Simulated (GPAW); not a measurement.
## Li K ELNES/XANES of LiRh (P-6m2) from DFT

What does one-electron theory with a core hole give for the Li K edge of LiRh (P-6m2)?

Main program and level: GPAW 26.7.0; X-ray absorption from dipole matrix elements to empty bands, plane-wave PAW LDA.

### 1. The starting structure

The structure is hexagonal, space group P-6m2 (No. 187). Conventional cell: a = 2.652 Å, b = 2.652 Å, c = 4.327 Å, α = 90.00°, β = 90.00°, γ = 120.00°. Nearest to Rh lie 6 Li at 2.65 Å and 6 Rh at 2.65 Å. Nearest to Li lie 6 Rh at 2.65 Å and 6 Li at 2.65 Å. Farther neighbours are not listed.

Coordinates:

```cif
data_structure
_symmetry_space_group_name_H-M 'P-6m2'
_symmetry_Int_Tables_number 187
_cell_length_a 2.6523
_cell_length_b 2.6523
_cell_length_c 4.3266
_cell_angle_alpha 90.000
_cell_angle_beta 90.000
_cell_angle_gamma 120.000
_cell_volume 26.36
loop_
_atom_site_label
_atom_site_type_symbol
_atom_site_symmetry_multiplicity
_atom_site_Wyckoff_symbol
_atom_site_fract_x
_atom_site_fract_y
_atom_site_fract_z
_atom_site_occupancy
Rh1 Rh 1 e 0.66667 0.33333 0.00000 1
Li1 Li 1 b 0.00000 0.00000 0.50000 1
```

### 2. The field without a hole

The ground state comes first: it tells whether the system has a gap, which decides how the excited electron is treated.

Contents of scf.py:

```python
import numpy as np
from ase import Atoms
from ase.parallel import parprint, paropen
from gpaw import GPAW, PW, FermiDirac, Mixer, MixerDif, setup_paths
from gpaw.test import gen
setup_paths.insert(0, '.')
gen('Li', name='nch1s', xcname='LDA', corehole=(1, 0, 0), write_xml=True)
from gpaw.mpi import world
world.barrier()

atoms = Atoms('RhLi',
    cell=[[2.65230046, 0, 0],
     [-1.32615023, 2.29695958, 0],
     [0, 0, 4.32660441]],
    scaled_positions=[[0.66666667, 0.33333333, 0],
     [0, 0, 0.5]],
    pbc=True)
atoms.calc = calc = GPAW(legacy_gpaw=True, mode=PW(500), xc='LDA', setups={1: 'nch1s'},
    kpts={'size': (11, 11, 6), 'gamma': True}, occupations=FermiDirac(0.05),
    charge=0, mixer=Mixer(0.1, 5, 50), maxiter=150,
    convergence={'density': 0.0001}, txt='scf.txt')
energy = atoms.get_potential_energy() + calc.get_reference_energy()
ef = calc.get_fermi_level()
out = dict(energy=energy, fermi=ef, forces=atoms.get_forces().tolist())
parprint(f'all-electron energy {energy:.4f} eV, Fermi level {ef:.4f} eV')
ev = np.array([[calc.get_eigenvalues(k, s) for k in range(len(calc.get_ibz_k_points()))] for s in range(calc.get_number_of_spins())])
out['homo'], out['lumo'], out['counts'] = ev[ev < ef].max(), ev[ev > ef].min(), sorted(set((ev < ef).sum((0, 2)).tolist()))
out['filled'] = (ev[:, 0] < ef).sum(1).tolist()
import json
with paropen('out.json', 'w') as f:
    json.dump(out, f)
```

Run with:

```
$ OMP_NUM_THREADS=1 mpirun -n 4 gpaw python scf.py
```

Numbers of over 12 decimals in the logs are rounded to 6 here.

The log of the run:

```text
Input parameters:
  convergence: {density: 0.0001}
  kpts: {gamma: True,
         size: (11, 11, 6)}
  maxiter: 150
  mixer: {backend: pulay,
          beta: 0.1,
          method: separate,
          nmaxold: 5,
          weight: 50}
  mode: {ecut: 500.0,
         name: pw}
  occupations: {fixmagmom: False,
                name: fermi-dirac,
                width: 0.05}
  setups: {1: nch1s}

Initialize ...

[... PAW data sets ...]

Reference energy: -130208.739038  # eV

Spin-paired calculation

[... convergence settings ...]
Symmetries present (total): 4
  [... symmetry matrices ...]

726 k-points: 11 x 11 x 6 Monkhorst-Pack grid + [0.000000,0.000000,1/12]
144 k-points in the irreducible part of the Brillouin zone
       k-points in crystal coordinates                weights
   0:     0.00000000    0.00000000    0.00000000          1/726
   1:     0.00000000    0.00000000    0.16666667          2/726
   2:     0.00000000    0.00000000    0.33333333          2/726
   3:     0.00000000    0.00000000    0.50000000          1/726
   4:     0.00000000    0.09090909    0.00000000          2/726
   5:     0.00000000    0.09090909    0.16666667          4/726
   6:     0.00000000    0.09090909    0.33333333          4/726
   7:     0.00000000    0.09090909    0.50000000          2/726
   8:     0.00000000    0.18181818    0.00000000          2/726
   9:     0.00000000    0.18181818    0.16666667          4/726
          ...
 143:     0.45454545    0.45454545    0.50000000          4/726

Wave functions: Plane wave expansion
  Cutoff energy: 500.000 eV
  Number of coefficients (min, max): 658, 687
  Pulay-stress correction: 0.000000 eV/Ang^3 (de/decut=0.000000)
  Using FFTW library
  Wavefunction extrapolation:
    Improved wavefunction reuse through dual PAW basis

Occupation numbers: Fermi-Dirac:
  width: 0.0500  # eV

Eigensolver
   Davidson(niter=2)

Densities:
  Coarse grid: 14*14*24 grid
  Fine grid: 28*28*48 grid
  Total Charge: 0.000000

Density mixing:
  Method: separate
  Backend: pulay
  Linear mixing parameter: 0.1
  old densities: 5
  Width of damping distribution: 1.1
  Damping of long wavelength oscillations: 50

[... Hamiltonian set-up ...]
Number of atoms: 2
Number of atomic orbitals: 16
Number of bands in calculation: 14
Number of valence electrons: 16
Bands to converge: occupied

... initialized

Initializing position-dependent things.

Density initialized from atomic densities
Creating initial wave functions:
  14 bands from LCAO basis set

       Li

           Rh

Atomic positions and initial magnetic moments

Positions:
   0 Rh     1.326150    0.765653    0.000000    ( 0.0000,  0.0000,  0.0000)
   1 Li     0.000000    0.000000    2.163302    ( 0.0000,  0.0000,  0.0000)

Unit cell:
           periodic     x           y           z      points  spacing
  1. axis:    yes    2.652300    0.000000    0.000000    14     0.1641
  2. axis:    yes   -1.326150    2.296960    0.000000    14     0.1641
  3. axis:    yes    0.000000    0.000000    4.326604    24     0.1803

  Lengths:   2.652300   2.652300   4.326604
  Angles:   90.000000  90.000000 120.000000

Effective grid spacing dv^(1/3) = 0.1776

iter:   1   -12.370572
iter:   2   -11.583420   -1.54  -1.14
iter:   3   -11.177284   -1.46  -1.34
iter:   4   -11.150002   -2.94  -1.69
iter:   5   -11.124684   -2.41  -1.80
iter:   6   -11.123451   -3.07  -2.23
iter:   7   -11.122016c  -3.28  -2.39
iter:   8   -11.121828c  -4.19  -3.08
iter:   9   -11.121832c  -4.27  -3.10
iter:  10   -11.121811c  -5.08  -3.50
iter:  11   -11.121812c  -5.72  -3.81
iter:  12   -11.121817c  -5.75  -3.87
iter:  13   -11.121817c  -6.99  -4.10c
iter:  14   -11.121817c  -7.89c -4.89c

Converged after 14 iterations.

Dipole moment: (2.962355, -1.710316, -0.000000) |e|*Ang

Energy contributions relative to reference atoms: (reference = -130208.739038)

Kinetic:         -2.304121
Potential:       +0.738306
External:        +0.000000
XC:              -9.404867
Entropy (-ST):   -0.014348
Local:           -0.143960
SIC:             +0.000000
--------------------------
Free energy:    -11.128990
Extrapolated:   -11.121817

Showing only first 2 kpts
 Kpt  Band  Eigenvalues  Occupancy
  0     6      4.02179    2.00000
  0     7      6.34252    0.00163
  0     8      6.34252    0.00163
  0     9      6.84094    0.00000

  1     6      4.02384    2.00000
  1     7      6.25620    0.00914
  1     8      6.33399    0.00194
  1     9      6.33399    0.00194

Fermi level: 5.98703

No gap
No difference between direct/indirect transitions

Forces in eV/Ang:
  0 Rh    0.00000   -0.00000    0.00000
  1 Li    0.00000   -0.00000    0.00000
Scalar-relativistic atomic LDA calculation for Li (Lithium, Z=3)
Core hole in 1s state (1s occupation: 2.0)
300 radial gridpoints.
|------------------------------------------------|
|------------------------------------------------|
[... the atom generator's iteration count ...]

Energy contributions:
-------------------------
Kinetic:       +7.239206
XC:            -1.652020
Potential:    -12.922674
-------------------------
Total:         -7.335488

state      eigenvalue         ekin         rmax
-----------------------------------------------
1s^2.0 :    -1.878344     3.502985        0.365
2s^1.0 :    -0.105610     0.233235        3.124
2p^0.0 :    -0.041382     0.137004        3.898
-----------------------------------------------
(units: Bohr and Hartree)

Generating PAW setup
Kinetic energy of the core from tauc = 7.006868
Cutoffs:
rc(s)=2.000
rc(p)=2.000
rc(d)=2.000
rc(vbar)=1.800
rc(comp)=2.000
rc(nct)=2.000

Kinetic energy of the core states: 7.005971
Charge: 0.0
Core electrons: 2.0
Valence electrons: 1.0
Pseudo-core charge: 0.168869
Shape function alpha=2.500
Pseudo-electron charge 1.164086
state    eigenvalue         norm
--------------------------------
2s(1) :    -0.105610     0.995217
*s    :     0.894390
2p(0) :    -0.041382     0.995581
*p    :     0.958618
*d    :     0.000000
--------------------------------

Diagonalizing with gridspacing h=0.050

state   all-electron     PAW
-------------------------------
2s:      -0.105610    -0.105589
2p:      -0.041382    -0.041286
*d:                    0.026692
*f:                    0.061621
-------------------------------
all-electron energy -130219.8609 eV, Fermi level 5.9870 eV
```

Run time: 6.8 s. Hardware: 4 MPI ranks of Arm Neoverse V2, shared host; peak memory 0.17 GiB; 27 s of CPU time.

The mesh shows no gap, so the system is treated as a metal and the core electron is put at the Fermi level (neutral cell).

### 3. Spectrum without a core hole, Li atom 2

This cheap baseline ignores the attraction of the hole: it shows the absorber's empty states as they are in the ground state. The data set with a hole of occupation 0 only carries the core orbital.

The absorber has 6 Rh at 2.65 Å and 6 Li at 2.65 Å (anticuboctahedral, as in hcp, site symmetry -6m2).

Contents of xas.py:

```python
import numpy as np
from ase import Atoms
from ase.parallel import parprint, paropen
from gpaw import GPAW, PW, FermiDirac, Mixer, MixerDif, setup_paths
from gpaw.test import gen
setup_paths.insert(0, '.')
gen('Li', name='nch1s', xcname='LDA', corehole=(1, 0, 0), write_xml=True)
from gpaw.mpi import world
world.barrier()

atoms = Atoms('RhLi',
    cell=[[2.65230046, 0, 0],
     [-1.32615023, 2.29695958, 0],
     [0, 0, 4.32660441]],
    scaled_positions=[[0.66666667, 0.33333333, 0],
     [0, 0, 0.5]],
    pbc=True)
atoms.calc = calc = GPAW(legacy_gpaw=True, mode=PW(500), xc='LDA', setups={1: 'nch1s'},
    kpts={'size': (15, 15, 8), 'gamma': True}, occupations=FermiDirac(0.1),
    charge=0, mixer=Mixer(0.1, 5, 50), maxiter=150,
    convergence={'density': 0.0001}, txt='scf.txt')
energy = atoms.get_potential_energy() + calc.get_reference_energy()
ef = calc.get_fermi_level()
out = dict(energy=energy, fermi=ef, forces=atoms.get_forces().tolist())
parprint(f'all-electron energy {energy:.4f} eV, Fermi level {ef:.4f} eV')
ev = np.array([[calc.get_eigenvalues(k, s) for k in range(len(calc.get_ibz_k_points()))] for s in range(calc.get_number_of_spins())])
out['homo'], out['lumo'], out['counts'] = ev[ev < ef].max(), ev[ev > ef].min(), sorted(set((ev < ef).sum((0, 2)).tolist()))
out['filled'] = (ev[:, 0] < ef).sum(1).tolist()

from ase.units import Ha
from gpaw.xas import dipole_matrix_elements
nb = int(calc.get_number_of_electrons() / 2) + 24
top = nb
nscf = calc.fixed_density(kpts={'size': (9, 9, 5), 'gamma': True},
    convergence={'eigenstates': 1.0}, txt='nscf.txt')
nscf.diagonalize_full_hamiltonian(nbands=nb)
cell = atoms.cell.array
ops = [cell.T @ U.T @ np.linalg.inv(cell.T) for U in nscf.wfs.kd.symmetry.op_scc]
E = np.arange(-25, 34, 0.1)
fwhm = np.interp(E, [4, 25], [0.9, 3.5])
Y, X, zero, highest = 0, 0, 1e9, 1e9
for spin in range(nscf.get_number_of_spins()):
    wfs = nscf.wfs
    A = dipole_matrix_elements(wfs.setups[1])
    eps = np.zeros((wfs.kd.nibzkpts, nb))
    d = np.zeros((3, A.shape[1], wfs.kd.nibzkpts, nb), complex)
    for kpt in wfs.kpt_u:
        if kpt.s == spin and 1 in kpt.P_ani:
            eps[kpt.k] = kpt.eps_n * Ha
            d[:, :, kpt.k] = (kpt.weight * wfs.nspins / 2) ** 0.5 * np.inner(A, kpt.P_ani[1])
    world.sum(eps)
    world.sum(d)
    T = np.einsum('amkn,bmkn->abkn', d, d.conj()).real
    T = sum(np.einsum('ai,ijkn,bj->abkn', R, T, R) for R in ops) / len(ops)
    empty = eps > ef
    zero, highest = min(zero, eps[empty].min()), min(highest, eps[:, top - 1].min())
    lines = [(eps, T, empty)] if spin == 0 else lines + [(eps, T, empty)]
for eps, T, empty in lines:
    f = np.einsum('aakn->akn', T).reshape(3, -1)
    x = eps.ravel() - zero
    w = np.interp(x, E, fwhm) / 2.35482
    g = np.exp(-0.5 * ((E[:, None] - x) / w) ** 2) / (w * (2 * np.pi) ** 0.5)
    Y = Y + (f * empty.ravel()) @ g.T
    X = X + (f * ~empty.ravel()) @ g.T
out.update(E=E.round(2).tolist(), xas=Y.tolist(), xes=X.tolist(), zero=zero, valid=highest - zero, nk=len(eps), nb=nb)
for i in range(0, len(E), 10):
    parprint(f'{E[i]:7.2f}', *(f'{v:10.3e}' for v in Y[:, i]))
import json
with paropen('out.json', 'w') as f:
    json.dump(out, f)
```

Run with:

```
$ OMP_NUM_THREADS=1 mpirun -n 4 gpaw python xas.py
```

The log of the run:

```text
Input parameters:
  convergence: {density: 0.0001}
  kpts: {gamma: True,
         size: (15, 15, 8)}
  maxiter: 150
  mixer: {backend: pulay,
          beta: 0.1,
          method: separate,
          nmaxold: 5,
          weight: 50}
  mode: {ecut: 500.0,
         name: pw}
  occupations: {fixmagmom: False,
                name: fermi-dirac,
                width: 0.1}
  setups: {1: nch1s}

Initialize ...

[...]
*p    :     0.958618
*d    :     0.000000
--------------------------------

Diagonalizing with gridspacing h=0.050

state   all-electron     PAW
-------------------------------
2s:      -0.105610    -0.105589
2p:      -0.041382    -0.041286
*d:                    0.026692
*f:                    0.061621
-------------------------------
all-electron energy -130219.8829 eV, Fermi level 6.0884 eV
[...]
32.00  1.770e-03  1.770e-03  2.703e-03
  33.00  1.811e-03  1.811e-03  2.377e-03
[key lines of the parts left out:]
Converged after 14 iterations.
Dipole moment: (2.952109, -1.704401, 0.000000) |e|*Ang
Free energy:    -11.164840
Fermi level: 6.08841
```

It took 26 s on 4 MPI ranks; peak memory 0.24 GiB; 1.7 min of CPU time.

The Li K spectrum, Li atom 2, no core hole (energy from the lowest empty level; intensity scaled to a mean of 1 over the first 20 eV; polarised curves are means over the symmetry-equivalent atoms):

| E (eV) | isotropic | ε ⊥ c | ε ∥ c |
| --- | --- | --- | --- |
| -2.0 | 0.00 | 0.00 | 0.00 |
| -1.5 | 0.00 | 0.00 | 0.00 |
| -1.0 | 0.00 | 0.00 | 0.00 |
| -0.5 | 0.01 | 0.01 | 0.02 |
| 0.0 | 0.05 | 0.03 | 0.07 |
| 0.5 | 0.11 | 0.09 | 0.13 |
| 1.0 | 0.29 | 0.30 | 0.26 |
| 1.5 | 0.59 | 0.69 | 0.39 |
| 2.0 | 0.79 | 0.96 | 0.45 |
| 2.5 | 0.88 | 1.02 | 0.61 |
| 3.0 | 0.90 | 1.10 | 0.51 |
| 3.5 | 0.84 | 0.93 | 0.65 |
| 4.0 | 0.66 | 0.68 | 0.63 |
| 4.5 | 0.61 | 0.67 | 0.50 |
| 5.0 | 0.60 | 0.61 | 0.59 |
| 5.5 | 0.55 | 0.56 | 0.54 |
| 6.0 | 0.42 | 0.48 | 0.29 |
| 6.5 | 0.43 | 0.52 | 0.25 |
| 7.0 | 0.70 | 0.79 | 0.51 |
| 7.5 | 0.92 | 0.99 | 0.79 |
| 8.0 | 0.97 | 1.03 | 0.84 |
| 8.5 | 0.99 | 1.06 | 0.84 |
| 9.0 | 0.99 | 1.03 | 0.91 |
| 9.5 | 0.90 | 0.90 | 0.92 |
| 10.0 | 0.80 | 0.78 | 0.84 |
| 10.5 | 0.79 | 0.78 | 0.81 |
| 11.0 | 0.87 | 0.84 | 0.93 |
| 11.5 | 1.05 | 0.95 | 1.24 |
| 12.0 | 1.33 | 1.17 | 1.64 |
| 12.5 | 1.65 | 1.48 | 2.00 |
| 13.0 | 1.90 | 1.75 | 2.21 |
| 13.5 | 2.01 | 1.87 | 2.28 |
| 14.0 | 1.98 | 1.84 | 2.24 |
| 14.5 | 1.86 | 1.73 | 2.12 |
| 15.0 | 1.71 | 1.60 | 1.93 |
| 15.5 | 1.56 | 1.49 | 1.72 |
| 16.0 | 1.44 | 1.40 | 1.52 |
| 16.5 | 1.34 | 1.34 | 1.34 |
| 17.0 | 1.24 | 1.28 | 1.17 |
| 17.5 | 1.14 | 1.20 | 1.02 |
| 18.0 | 1.03 | 1.09 | 0.89 |
| 18.5 | 0.92 | 0.99 | 0.79 |
| 19.0 | 0.85 | 0.91 | 0.73 |
| 19.5 | 0.83 | 0.90 | 0.69 |
| 20.0 | 0.84 | 0.92 | 0.66 |
| 20.5 | 0.86 | 0.96 | 0.65 |
| 21.0 | 0.88 | 0.99 | 0.65 |
| 21.5 | 0.88 | 1.00 | 0.64 |
| 22.0 | 0.86 | 0.98 | 0.63 |
| 22.5 | 0.83 | 0.94 | 0.61 |
| 23.0 | 0.80 | 0.90 | 0.58 |
| 23.5 | 0.76 | 0.86 | 0.56 |
| 24.0 | 0.73 | 0.82 | 0.53 |
| 24.5 | 0.69 | 0.78 | 0.51 |
| 25.0 | 0.66 | 0.74 | 0.50 |
| 25.5 | 0.63 | 0.69 | 0.51 |
| 26.0 | 0.61 | 0.66 | 0.52 |
| 26.5 | 0.60 | 0.62 | 0.54 |
| 27.0 | 0.59 | 0.60 | 0.58 |
| 27.5 | 0.59 | 0.58 | 0.62 |
| 28.0 | 0.59 | 0.55 | 0.67 |
| 28.5 | 0.60 | 0.53 | 0.72 |
| 29.0 | 0.60 | 0.51 | 0.77 |
| 29.5 | 0.60 | 0.50 | 0.81 |
| 30.0 | 0.60 | 0.49 | 0.83 |
| 30.5 | 0.60 | 0.48 | 0.83 |
| 31.0 | 0.59 | 0.48 | 0.81 |
| 31.5 | 0.58 | 0.48 | 0.78 |
| 32.0 | 0.57 | 0.49 | 0.74 |

Main maxima below 24 eV (height): 2.9 eV (0.91), 8.8 eV (1.00), 13.6 eV (2.01) and 21.3 eV (0.88). A K edge sees empty p states on the absorber.

The same matrix elements for filled bands give the Li K emission of Li atom 2 (ground-state approximation; energy from the lowest empty level, largest value 1):

| E (eV) | emission |
| --- | --- |
| -24.00 | 0.00 |
| -23.25 | 0.00 |
| -22.50 | 0.00 |
| -21.75 | 0.00 |
| -21.00 | 0.00 |
| -20.25 | 0.00 |
| -19.50 | 0.00 |
| -18.75 | 0.00 |
| -18.00 | 0.00 |
| -17.25 | 0.00 |
| -16.50 | 0.00 |
| -15.75 | 0.00 |
| -15.00 | 0.00 |
| -14.25 | 0.00 |
| -13.50 | 0.00 |
| -12.75 | 0.00 |
| -12.00 | 0.00 |
| -11.25 | 0.00 |
| -10.50 | 0.00 |
| -9.75 | 0.00 |
| -9.00 | 0.00 |
| -8.25 | 0.00 |
| -7.50 | 0.00 |
| -6.75 | 0.00 |
| -6.00 | 0.01 |
| -5.25 | 0.06 |
| -4.50 | 0.17 |
| -3.75 | 0.35 |
| -3.00 | 0.65 |
| -2.25 | 0.84 |
| -1.50 | 0.86 |
| -0.75 | 0.42 |
| 0.00 | 0.08 |
| 0.75 | 0.00 |
| 1.50 | 0.00 |
| 2.25 | 0.00 |
| 3.00 | 0.00 |

Emission maxima: -1.8 eV (1.00).

### 4. Reference energy of the supercell

The photon energy needs a difference of total energies, so the cell and mesh of the coming hole run are first run without a hole.

Edit scf.py of step 2 so:

```diff
@@ -10,11 +10,33 @@
 
-atoms = Atoms('RhLi',
-    cell=[[2.65230046, 0, 0],
-     [-1.32615023, 2.29695958, 0],
-     [0, 0, 4.32660441]],
-    scaled_positions=[[0.66666667, 0.33333333, 0],
-     [0, 0, 0.5]],
+atoms = Atoms('Rh12Li12',
+    cell=[[-2.65230046, 4.59391915, 4.32660441],
+     [-2.65230046, -4.59391915, 4.32660441],
+     [5.30460092, 0, 4.32660441]],
+    scaled_positions=[[0, 0.83333333, 0.16666667],
+     [0.33333333, 0.16666667, 0.5],
+     [0.5, 0.33333333, 0.16666667],
+     [0, 0.33333333, 0.66666667],
+     [0.66666667, 0.5, 0.83333333],
+     [0.66666667, 0, 0.33333333],
+     [0.16666667, 0, 0.83333333],
+     [0.16666667, 0.5, 0.33333333],
+     [0.83333333, 0.66666667, 0.5],
+     [0.33333333, 0.66666667, 0],
+     [0.5, 0.83333333, 0.66666667],
+     [0.83333333, 0.16666667, 0],
+     [0.16666667, 0.16666667, 0.16666667],
+     [0.5, 0.5, 0.5],
+     [0.66666667, 0.66666667, 0.16666667],
+     [0.16666667, 0.66666667, 0.66666667],
+     [0.83333333, 0.83333333, 0.83333333],
+     [0.83333333, 0.33333333, 0.33333333],
+     [0.33333333, 0.33333333, 0.83333333],
+     [0.33333333, 0.83333333, 0.33333333],
+     [0, 0, 0.5],
+     [0.5, 0, 0],
+     [0.66666667, 0.16666667, 0.66666667],
+     [0, 0.5, 0]],
     pbc=True)
-atoms.calc = calc = GPAW(legacy_gpaw=True, mode=PW(500), xc='LDA', setups={1: 'nch1s'},
-    kpts={'size': (11, 11, 6), 'gamma': True}, occupations=FermiDirac(0.05),
+atoms.calc = calc = GPAW(legacy_gpaw=True, mode=PW(500), xc='LDA', setups={12: 'nch1s'},
+    kpts={'size': (3, 3, 3), 'gamma': True}, occupations=FermiDirac(0.1),
     charge=0, mixer=Mixer(0.1, 5, 50), maxiter=150,
```

Run with:

```
$ OMP_NUM_THREADS=1 mpirun -n 4 gpaw python scf.py
```

The log of the run:

```text
Input parameters:
  convergence: {density: 0.0001}
  kpts: {gamma: True,
         size: (3, 3, 3)}
  maxiter: 150
  mixer: {backend: pulay,
          beta: 0.1,
          method: separate,
          nmaxold: 5,
          weight: 50}
  mode: {ecut: 500.0,
         name: pw}
  occupations: {fixmagmom: False,
                name: fermi-dirac,
                width: 0.1}
  setups: {12: nch1s}

Initialize ...

[...]
2s(1) :    -0.105610     0.995217
*s    :     0.894390
2p(0) :    -0.041382     0.995581
*p    :     0.958618
*d    :     0.000000
--------------------------------

Diagonalizing with gridspacing h=0.050

state   all-electron     PAW
-------------------------------
2s:      -0.105610    -0.105589
2p:      -0.041382    -0.041286
*d:                    0.026692
*f:                    0.061621
-------------------------------
all-electron energy -1562638.0666 eV, Fermi level 6.1394 eV
[key lines of the parts left out:]
Converged after 19 iterations.
Dipole moment: (-0.000000, 0.000000, 0.004575) |e|*Ang
Free energy:   -133.505165
Fermi level: 6.13945
```

It took 2.3 min on 4 MPI ranks; peak memory 0.47 GiB.

Reference energy: -1562638.067 eV with the cores included.

(Part 1 of 3 ends here.)

[Banner, clock and machine lines of the logs are left out without a mark of their own.]

[Logs are printed without paths, hosts, clocks, repeated set-up lines and the standing remarks that a program may print on its own settings, such as how far it seeks lower states.]

[Hosts, paths, dates, database ids (printed as entryN), source tags and the programs' standing remarks are cut or masked in the printed files.]

[Lists of maxima count a maximum above −3 eV only where it reaches 4 % of the highest in the window and stands out from its surroundings by 2 % of it (1.5 % where it reaches 55 %); shoulders and weaker maxima are passed over, and of the rest the first, up to two pre-edge ones and the few strongest are named.]
